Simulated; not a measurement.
**Stack of 1T-NiS2 under 2H-MoSSe, upper layer turned by 180° in a perpendicular field**

Aim: how the stack of 1T-NiS2 under 2H-MoSSe, upper layer turned by 180° screens a field along its normal, and what the field does to its bands. A positive field points along +c.

Program: an electronic-structure code. Level of theory: plane-wave DFT, PBE-D3(BJ), built-in PAW. Results are calculated unless marked as measured.

### 1. The starting structure

The cell holds 6 atoms: 3 S, 1 Ni, 1 Se and 1 Mo. Its edges and angles: a = 3.300 Å, b = 3.300 Å, c = 47.980 Å, α = 90.0°, β = 90.0°, γ = 120.0°. Regions: layer 1: 1T-NiS2, 3 atoms (2 S and 1 Ni); layer 2: 2H-MoSSe, 3 atoms (1 Se, 1 Mo and 1 S). Vacuum lies along c.

### 2. Relaxing the slab

The starting cell is a guess, so the in-plane lattice and the atoms are relaxed first, with the slab cut off from its images along the normal.

input.yaml

```yaml
crystal:
  lattice:
    - [3.3, 0.0, 0.0]
    - [-1.65, 2.8578838325, 0.0]
    - [0.0, 0.0, 47.9804841168]
  atoms:
    - { symbol: S, position: [0.6666666667, 0.3333333333, 0.4116256925] }
    - { symbol: Ni, position: [0.0, 0.0, 0.4328573742] }
    - { symbol: S, position: [0.3333333333, 0.6666666667, 0.454089056] }
    - { symbol: Se, position: [0.0, 0.0, 0.517656568] }
    - { symbol: Mo, position: [0.3333333333, 0.6666666667, 0.5553474229] }
    - { symbol: S, position: [0.0, 0.0, 0.5883743075] }
  periodic: [true, true, false]
kpoints:
  mp_grid: { grid: [12, 12, 1] }
hamiltonian:
  xc: pbe
  dispersion: d3bj
scf:
  occupations: { method: fermi_dirac, width: 0.05 }
  convergence: { dr2_threshold: 1.0e-09 }
relax:
  f_tol: 0.004
  max_steps: 90
  cell: {}
output:
  write_potential: true
  write_density: true
  volumetric_format: npy
```

Run with:

```sh
$ dft run input.yaml --threads 2 --pin off --max-ram 4096MiB --backend cpu --events-out ev --progress --plain --runs-dir out
```

Numbers of over 12 decimals in the logs are rounded to 6 here.

The program printed:

```text
Warning: relax.cell: scf.convergence.dr2_threshold = 1e-9 eV is looser than the 1.7568090612e-10 eV advised for a relaxation that steers and ends on the stress (1e-10 eV for each atom of the cell: 6, times the square of relax.cell.stress_2d_tol = 0.05 N/m over 18.5 Å (the atoms' height at the walk's start and 5 Å past either face), 2.706e-2 GPa, over a crystal's default 0.05). What an SCF threshold leaves in a stress goes as its square root, and in the free energy as the threshold itself, and one threshold admits the most on a small cell: [figures from the program's tests cut] Set scf.convergence.dr2_threshold to 1.7568090612e-10 eV or tighter. [rest of the remark cut]
Engine: dft, aarch64-unknown-linux-gnu
Pseudopotentials: kind: paw
Pseudopotential: S, paw, valence charge 6, recommended cutoff 420 eV (normal), S.paw
Pseudopotential: Ni, paw, valence charge 18, recommended cutoff 420 eV (normal), Ni.paw
Pseudopotential: Se, paw, valence charge 16, recommended cutoff 420 eV (normal), Se.paw
Pseudopotential: Mo, paw, valence charge 14, recommended cutoff 420 eV (normal), Mo.paw
Functional definition: PBE
  parameter kappa = 0.804
  parameter beta = 0.066725
  exchange = pbe_x(kappa = kappa, mu = beta*pi^2/3)
  correlation = pbe_c(beta = beta)
Crystal: 6 atoms, lattice volume = 452.505 Å³
Basis set: ecut = 420 eV, 8981 PW (Γ), exchange–correlation on 48×48×648 points (8 copies of the dense FFT grid, shifted against one another)
Bands: 40, of which v1, the nominal top of the filled ones, is band 33 counted from 1 (32 counted from 0)
Symmetry: 6 space group operations
Space group: P3m1 (ITA 156), of the structure as read, at distance tolerance 7.7e-5 Å
k-points: 19 of 144 (time reversal used)
Non-local potential: S, projectors of the file, l = 0: 2, l = 1: 2, l = 2: 2
Non-local potential: Ni, projectors of the file, l = 0: 3, l = 1: 2, l = 2: 3, l = 3: 1
Non-local potential: Se, projectors of the file, l = 0: 2, l = 1: 2, l = 2: 3, l = 3: 1
Non-local potential: Mo, projectors of the file, l = 0: 3, l = 1: 2, l = 2: 2, l = 3: 1
PAW form: soft (Blöchl's): semilocal exchange-correlation on the pseudo side does not see the compensation charge
PAW one-centre angular grid: S, 110 points (default); XC on 64 Gauss nodes
PAW one-centre angular grid: Ni, 590 points (default); XC on 64 Gauss nodes
PAW one-centre angular grid: Se, 590 points (default); XC on 64 Gauss nodes
PAW one-centre angular grid: Mo, 590 points (default); XC on 64 Gauss nodes
Initial density: superposition of atomic densities (neutral atoms: chi_scale 0, normalization atom), corrected by the library's trained network
Initial wavefunctions: pseudopotential atomic-orbital guess
Functional: x = pbe(κ = 0.804, μ = 0.219515), c = pbe(β = 0.066725)
SCF iter   1: F=—  HF=-18975.421379 eV  |F-HF|=—  |Δ(HF+E_count)|=         —  Δρ=3.34e-3  dr2=5.53e-2  ethr=1.77e-3  ⟨swp⟩=19.4  Hψ=5838  notcnv=0
preconditioner: auto → Resta (q_TF=auto, 1.979 Å⁻¹)  ε∞=3.0  [insulator: Δε(μ)=0.532 eV  Ē_g=7.819 eV  σ=0.050 eV  W_gap=0.99  n_scr=30 (ndim 8)  ℏωp=11.0 eV  f_vac=0.748  D(μ)=0.03/eV (n_scr^D=0)  ε∞_Penn≈3.0  vacuum switching on, ρ_ref=4.4e-3 e/Å³]
SCF iter   2: F=—  HF=-18975.441853 eV  |F-HF|=—  |Δ(HF+E_count)|=   2.05e-2  Δρ=7.06e-3  dr2=1.94e-1  ethr=8.38e-5  ⟨swp⟩=3.1  Hψ=2067  notcnv=0  defer=16
preconditioner: auto → LDOS  [insulator: Δε(μ)=0.338 eV  Ē_g=7.848 eV  σ=0.050 eV  W_gap=0.93  n_scr=30 (ndim 8)  ℏωp=11.0 eV  f_vac=0.748  D(μ)=0.14/eV (n_scr^D=2)  ε∞_Penn≈3.0  β→1.0]
SCF iter   3: F=—  HF=-18975.429355 eV  |F-HF|=—  |Δ(HF+E_count)|=   1.25e-2  Δρ=2.61e-3  dr2=4.31e-2  ethr=8.38e-5  ⟨swp⟩=3.1  Hψ=1607  notcnv=0  defer=16
SCF iter   4: F=—  HF=-18975.426291 eV  |F-HF|=—  |Δ(HF+E_count)|=   3.06e-3  Δρ=8.13e-4  dr2=1.07e-2  ethr=6.53e-5  ⟨swp⟩=2.9  Hψ=1403  notcnv=0  defer=17
SCF iter   5: F=—  HF=-18975.425152 eV  |F-HF|=—  |Δ(HF+E_count)|=   1.14e-3  Δρ=1.40e-4  dr2=3.02e-4  ethr=1.63e-5  ⟨swp⟩=2.3  Hψ=1054  notcnv=0  defer=17
SCF iter   6: F=—  HF=-18975.425178 eV  |F-HF|=—  |Δ(HF+E_count)|=   2.57e-5  Δρ=4.81e-5  dr2=8.98e-5  ethr=4.58e-7  ⟨swp⟩=3.2  Hψ=1659  notcnv=0  defer=17
SCF iter   7: F=—  HF=-18975.425131 eV  |F-HF|=—  |Δ(HF+E_count)|=   4.70e-5  Δρ=6.87e-5  dr2=4.52e-5  ethr=1.36e-7  ⟨swp⟩=2.2  Hψ=1051  notcnv=0  defer=17
SCF iter   8: F=—  HF=-18975.425120 eV  |F-HF|=—  |Δ(HF+E_count)|=   1.07e-5  Δρ=3.45e-5  dr2=1.56e-5  ethr=6.86e-8  ⟨swp⟩=2.6  Hψ=989  notcnv=0  defer=17
SCF iter   9: F=—  HF=-18975.425124 eV  |F-HF|=—  |Δ(HF+E_count)|=   3.24e-6  Δρ=1.39e-5  dr2=1.17e-6  ethr=2.37e-8  ⟨swp⟩=2.0  Hψ=904  notcnv=0  defer=17
SCF iter  10: F=—  HF=-18975.425136 eV  |F-HF|=—  |Δ(HF+E_count)|=   1.20e-5  Δρ=7.77e-6  dr2=2.65e-7  ethr=1.78e-9  ⟨swp⟩=2.9  Hψ=1425  notcnv=0  defer=17
SCF iter  11: F=—  HF=-18975.425136 eV  |F-HF|=—  |Δ(HF+E_count)|=   1.10e-7  Δρ=1.35e-6  dr2=1.38e-8  ethr=4.02e-10  ⟨swp⟩=2.7  Hψ=1241  notcnv=0  defer=17
SCF iter  12: F=—  HF=-18975.425136 eV  |F-HF|=—  |Δ(HF+E_count)|=   2.74e-9  Δρ=5.94e-7  dr2=2.19e-9  ethr=2.10e-11  ⟨swp⟩=3.2  Hψ=1524  notcnv=0  defer=17
SCF iter  13: F=-18975.425136 eV  HF=-18975.425136 eV  |F-HF|=2.26e-9  |Δ(HF+E_count)|=   9.84e-9  Δρ=2.18e-7  dr2=2.16e-10  ethr=1.52e-12  ⟨swp⟩=11.7  Hψ=5991  notcnv=0
SCF 1 converged in 13 iterations: F = -18975.425136 eV  dr2 = 2.16e-10
  greatest PAW one-centre occupation: 1.000 electrons in one spin orbital (limit 2), on the Ni atom at site 1 (counted from 0), in its partial waves of l = 1
relax step   1: F+E_penalty+E_count = -18975.42513563 eV  Δ(F+E_penalty+E_count) = +0.000e0 eV  max|allowed force component| = 2.390e0 eV/Å  Δτ_max = 0.0000 Å  P = +1.063 N/m  Ω = 452.505 Å³  fix = [c, alpha, beta]  reactions: c +0.000 N/m  (13 SCF iters, accepted)
Crystal: 6 atoms, lattice volume = 444.632 Å³
Basis set: ecut = 420 eV, 8861 PW (Γ), exchange–correlation on 48×48×648 points (8 copies of the dense FFT grid, shifted against one another)
Initial density: handed on by an earlier stage of this run
Initial wavefunctions: those handed on with the density
iter 1 solved again at ethr=4.26e-4 eV; its pass at ethr=3.10e-3 eV (dr2=2.81e-1 eV) is discarded
SCF iter   1: F=—  HF=-18975.786874 eV  |F-HF|=—  |Δ(HF+E_count)|=         —  Δρ=6.96e-3  dr2=2.86e-1  ethr=4.26e-4  ⟨swp⟩=2.1  Hψ=5529  notcnv=0
preconditioner: auto → LDOS  [metal: Δε(μ)=0.043 eV  Ē_g=8.019 eV  σ=0.050 eV  W_gap=0.21  n_scr=30 (ndim 8)  ℏωp=11.1 eV  f_vac=0.750  D(μ)=1.13/eV (n_scr^D=10)  β→1.0]
[...]
SCF iter  12: F=-18975.972232 eV  HF=-18975.972232 eV  |F-HF|=3.83e-9  |Δ(HF+E_count)|=   3.79e-9  Δρ=2.93e-7  dr2=2.75e-10  ethr=1.52e-12  ⟨swp⟩=11.6  Hψ=5926  notcnv=0
SCF 3 converged in 12 iterations: F = -18975.972232 eV  dr2 = 2.75e-10
relax step   3: F+E_penalty+E_count = -18975.97223168 eV  Δ(F+E_penalty+E_count) = -2.272e-1 eV  max|allowed force component| = 3.858e-1 eV/Å  Δτ_max = 0.1910 Å  P = +2.021 N/m  Ω = 433.663 Å³  energy of the carried Pulay correction = +6.500e-4 eV  fix = [c, alpha, beta]  reactions: c +0.000 N/m  (12 SCF iters, accepted)
[...]
relax step   4: F+E_penalty+E_count = -18975.98615301 eV  Δ(F+E_penalty+E_count) = -1.392e-2 eV  max|allowed force component| = 1.432e-1 eV/Å  Δτ_max = 0.1754 Å  P = -0.053 N/m  Ω = 440.944 Å³  energy of the carried Pulay correction = +3.955e-4 eV  fix = [c, alpha, beta]  reactions: c -0.000 N/m  (13 SCF iters, accepted)
[...]
relax step   5: F+E_penalty+E_count = -18975.99485473 eV  Δ(F+E_penalty+E_count) = -8.702e-3 eV  max|allowed force component| = 9.528e-2 eV/Å  Δτ_max = 0.1236 Å  P = -0.326 N/m  Ω = 443.401 Å³  energy of the carried Pulay correction = +3.106e-4 eV  fix = [c, alpha, beta]  reactions: c -0.000 N/m  (14 SCF iters, accepted)
[...]
relax step   6: F+E_penalty+E_count = -18975.99621565 eV  Δ(F+E_penalty+E_count) = -1.361e-3 eV  max|allowed force component| = 7.021e-3 eV/Å  Δτ_max = 0.0121 Å  P = -0.013 N/m  Ω = 441.485 Å³  energy of the carried Pulay correction = +3.768e-4 eV  fix = [c, alpha, beta]  reactions: c -0.000 N/m  (10 SCF iters, accepted)
[...]
relax step   7: F+E_penalty+E_count = -18975.99622226 eV  Δ(F+E_penalty+E_count) = -6.606e-6 eV  max|allowed force component| = 3.503e-4 eV/Å  Δτ_max = 0.0016 Å  P = -0.001 N/m  Ω = 441.435 Å³  energy of the carried Pulay correction = +3.785e-4 eV  fix = [c, alpha, beta]  reactions: c -0.000 N/m  (9 SCF iters, accepted)
Initial wavefunctions: pseudopotential atomic-orbital guess (no wavefunctions were taken with the density)
iter 1 solved again at ethr=1.82e-7 eV; its pass at ethr=3.10e-3 eV (dr2=1.20e-4 eV) is discarded
SCF iter   1: F=—  HF=-18975.995872 eV  |F-HF|=—  |Δ(HF+E_count)|=         —  Δρ=1.34e-5  dr2=1.19e-7  ethr=1.82e-7  ⟨swp⟩=6.6  Hψ=9354  notcnv=0
preconditioner: auto → LDOS  [insulator: Δε(μ)=0.158 eV  Ē_g=7.785 eV  σ=0.050 eV  W_gap=0.65  n_scr=30 (ndim 8)  ℏωp=11.2 eV  f_vac=0.747  D(μ)=0.49/eV (n_scr^D=6)  ε∞_Penn≈3.1  β→1.0]
SCF iter   2: F=—  HF=-18975.995888 eV  |F-HF|=—  |Δ(HF+E_count)|=   1.58e-5  Δρ=2.86e-5  dr2=2.81e-6  ethr=1.80e-10  ⟨swp⟩=4.3  Hψ=2398  notcnv=0
SCF iter   3: F=—  HF=-18975.995887 eV  |F-HF|=—  |Δ(HF+E_count)|=   6.36e-7  Δρ=2.53e-5  dr2=2.20e-6  ethr=1.80e-10  ⟨swp⟩=3.7  Hψ=1665  notcnv=0
SCF iter   4: F=—  HF=-18975.995887 eV  |F-HF|=—  |Δ(HF+E_count)|=   2.61e-7  Δρ=8.33e-6  dr2=2.55e-7  ethr=1.80e-10  ⟨swp⟩=3.0  Hψ=1704  notcnv=0
SCF iter   5: F=—  HF=-18975.995887 eV  |F-HF|=—  |Δ(HF+E_count)|=   9.55e-8  Δρ=2.22e-6  dr2=2.90e-8  ethr=1.80e-10  ⟨swp⟩=2.4  Hψ=1084  notcnv=0
SCF iter   6: F=—  HF=-18975.995887 eV  |F-HF|=—  |Δ(HF+E_count)|=   1.43e-8  Δρ=4.05e-7  dr2=1.33e-9  ethr=4.39e-11  ⟨swp⟩=2.1  Hψ=1236  notcnv=0
SCF iter   7: F=-18975.995887 eV  HF=-18975.995887 eV  |F-HF|=6.17e-9  |Δ(HF+E_count)|=   7.29e-9  Δρ=1.50e-7  dr2=2.57e-10  ethr=1.52e-12  ⟨swp⟩=17.4  Hψ=6657  notcnv=0
SCF 8 converged in 7 iterations: F = -18975.995887 eV  dr2 = 2.57e-10
  greatest PAW one-centre occupation: 1.000 electrons in one spin orbital (limit 2), on the Ni atom at site 1 (counted from 0), in its partial waves of l = 0
relax step   8: F+E_penalty+E_count = -18975.99588732 eV  Δ(F+E_penalty+E_count) = +3.349e-4 eV  max|allowed force component| = 4.729e-4 eV/Å  Δτ_max = 0.0000 Å  P = -0.002 N/m  Ω = 441.435 Å³  fix = [c, alpha, beta]  reactions: c -0.000 N/m  stress off target by 1.95e-3 N/m on what of the cell is left free  SCF on the basis re-selected at this cell (its energy is not comparable with the rows above)  (7 SCF iters)
basis re-selected at this cell: Δ(F+E_penalty+E_count) = +3.349e-4 eV, ΔP = -0.001 N/m vs the last step (what re-selecting the basis moved, of the pressure what is left beyond the Pulay correction that the steps carried, after the strain that the cell walked since its last selection, with what the two solves' SCF thresholds leave and, on support functions, any second-order correction that the steps lacked; it is no m [...]
WARN: The output density's exchange-correlation potential varies sharply where the density is thin. Do not read a vacuum level from v_tot or v_xc, or from such a field of the output density. On a cell that repeats whose density bears no net charge and no dipole along the vacuum's axis use v_es (v_loc + v_h of the components); under efield.dipole_correction with no amplitude use v_es + v_field, which holds any externa [...]
SCF converged after 7 iterations
Free energy (F): -18975.995887 eV
Harris-Foulkes:  -18975.995887 eV  (|F-HF|=6.17e-9)
Internal energy: -18975.991215 eV  (E = F + TS)
E sigma→0 (E₀):  -18975.993551 eV
Entropy (-TS):   -0.004673 eV (-0.779 meV/atom)
Fermi energy:    -5.555844 eV
--- Per-component energies (eV) ---
  E_band       = -1984.878587
  E_kinetic    = 1162.622586
  E_local      = -380488.204489  (includes V_loc(G=0)·N_el)
  E_nonlocal   = 262.828861
  E_hartree    = 189117.027606
  E_xc         = -664.912033
  E_vxc        = -700.398793  (∫ρ·V_xc dr)
  E_paw        = -8538.090811  (= ΣΔE_a)
  E_vpaw       = -455.785683  (= ΣTr[D̂ρ^β])
  E_aug_tail   = -0.000010  (compensation charges beyond the density's cutoff)
  E_ewald      = 180174.796371
  E_disp       = -2.059295  (pairwise vdW)
  E_smearing   = -0.004673  (= −TS)
  E_closure    = 0.000000  (closes the sum)
  Σ components = -18975.995887   (vs F -18975.995887, Δ=0.00e0)
--- Forces (eV/Å), atoms counted from 1 ---
  atom   1  S      0.00000000    -0.00000000    -0.00047257
  atom   2  Ni    -0.00000000    -0.00000000    -0.00030239
  atom   3  S     -0.00000000     0.00000000     0.00033935
  atom   4  Se     0.00000000     0.00000000     0.00009069
  atom   5  Mo     0.00000000     0.00000000     0.00018844
  atom   6  S      0.00000000     0.00000000     0.00015840
  max |Σ_I F_I| component: 1.91e-6 eV/Å
--- 2D stress c σ (N/m, compression-positive) ---
       -0.001954      -0.000000      -0.000000
       -0.000000      -0.001954      -0.000000
       -0.000000      -0.000000      -0.000000
  P = ½ c Tr σ = -0.0020 N/m
--- Band table (eV; the first three rows and the last of 19) ---
  k-point 0: bands = [... 29 lower, -6.3667, -5.7437, -5.7437, -5.6196, -3.8811, -3.8811, -3.0864, -3.0864, ... 3 higher]
  k-point 1: bands = [... 29 lower, -6.3022, -6.0416, -5.8289, -5.6580, -4.2835, -3.9555, -3.2499, -3.0734, ... 3 higher]
  k-point 2: bands = [... 29 lower, -6.5965, -6.1859, -6.1026, -5.9975, -4.9938, -4.0891, -3.5468, -3.3074, ... 3 higher]
  k-point 18: bands = [... 29 lower, -7.8848, -7.3578, -7.3477, -5.9228, -5.1380, -5.1379, -4.3541, -2.9853, ... 3 higher]
  the weakly bound empty levels are not read free of the cell's end (no_gap_told)
--- Relaxed structure (7 steps of the walk, 7 accepted, 1 SCFs on fresh bases) ---
  F+E_penalty+E_count = -18975.99588732 eV   max|allowed force component| = 4.729e-4 eV/Å   (the final SCF, on the basis selected at the relaxed cell)
  cell:  # Å, volume = 441.4352 Å³
    - [3.259386, 0, 0]
    - [-1.629693, 2.822711, 0]
    - [0, 0, 47.9804841168]
  atoms:
    - { symbol: S, position: [0.666667, 0.333333, 0.407831] }
    - { symbol: Ni, position: [-1.2151971944011212e-17, -1.8503717079240804e-17, 0.433028] }
    - { symbol: S, position: [0.333333, 0.666667, 0.458075] }
    - { symbol: Se, position: [-1.0277457894850676e-17, -1.8503717079240052e-17, 0.519569] }
    - { symbol: Mo, position: [0.333333, 0.666667, 0.554902] }
    - { symbol: S, position: [-1.430390415982999e-17, -1.8503717079240046e-17, 0.586545] }
```

Run time: 3.3 min. Hardware: 2 threads of Arm Neoverse V1, shared host; peak memory 0.81 GiB.

This run has no spin polarisation, although Ni can carry a moment.

Step by step:

| step | energy less that of the first step (eV) | largest force component (eV/Å) | volume (Å³) |
| --- | --- | --- | --- |
| 1 | 0.0000 | 2.3900 | 452.50 |
| 2 | -0.3199 | 2.7402 | 444.63 |
| 3 | -0.5471 | 0.3858 | 433.66 |
| 4 | -0.5610 | 0.1432 | 440.94 |
| 5 | -0.5697 | 0.0953 | 443.40 |
| 6 | -0.5711 | 0.0070 | 441.49 |
| 7 | -0.5711 | 0.0003 | 441.44 |
| 8* | -0.5708 | 0.0005 | 441.44 |

Relaxation steps marked * repeat the geometry before them on a plane-wave basis chosen anew for their cell, so energy and pressure can jump there.

The run keeps the 6 symmetry operations that it works with, so distortions that break them were not tested.

| cell as run | before | after | change |
| --- | --- | --- | --- |
| a (Å) | 3.300 | 3.259 | -1.2 % |
| b (Å) | 3.300 | 3.259 | -1.2 % |

The atoms that moved most (Å, along periodic axes as changes of fractional coordinates times the final cell, across vacuum about the mean position):

| atom | dx | dy | dz | length |
| --- | --- | --- | --- | --- |
| S3 | 0.000 | 0.000 | 0.191 | 0.191 |
| S1 | 0.000 | 0.000 | -0.182 | 0.182 |
| Se4 | 0.000 | 0.000 | 0.092 | 0.092 |
| S6 | 0.000 | 0.000 | -0.088 | 0.088 |
| Mo5 | 0.000 | 0.000 | -0.021 | 0.021 |
| Ni2 | 0.000 | 0.000 | 0.008 | 0.008 |

Final coordinates:

```xyz
6
Lattice="3.2594 0.0000 0.0000 -1.6297 2.8227 0.0000 0.0000 0.0000 47.9805" Properties=species:S:1:pos:R:3
S     1.6297    0.9409   19.5679
Ni    0.0000    0.0000   20.7769
S     0.0000    1.8818   21.9787
Se    0.0000    0.0000   24.9292
Mo    0.0000    1.8818   26.6245
S     0.0000    0.0000   28.1427
```

Numbers from this step:

* energy at zero smearing: -18975.9936 eV

The lattice constant a goes from 3.300 to 3.259 Å.

[end of part 1 of 2]

[Logs are printed without paths, hosts, clocks, repeated set-up lines and the standing remarks that a program may print on its own settings, such as how far it seeks lower states.]

[Hosts, paths, dates, database ids (printed as entryN), source tags and the programs' standing remarks are cut or masked in the printed files.]

[Maps of the electrostatic potential energy from the program leave out the sawtooth potential of an applied field or a dipole correction, so their vacuum need not be flat; planar profiles and work functions include it.]
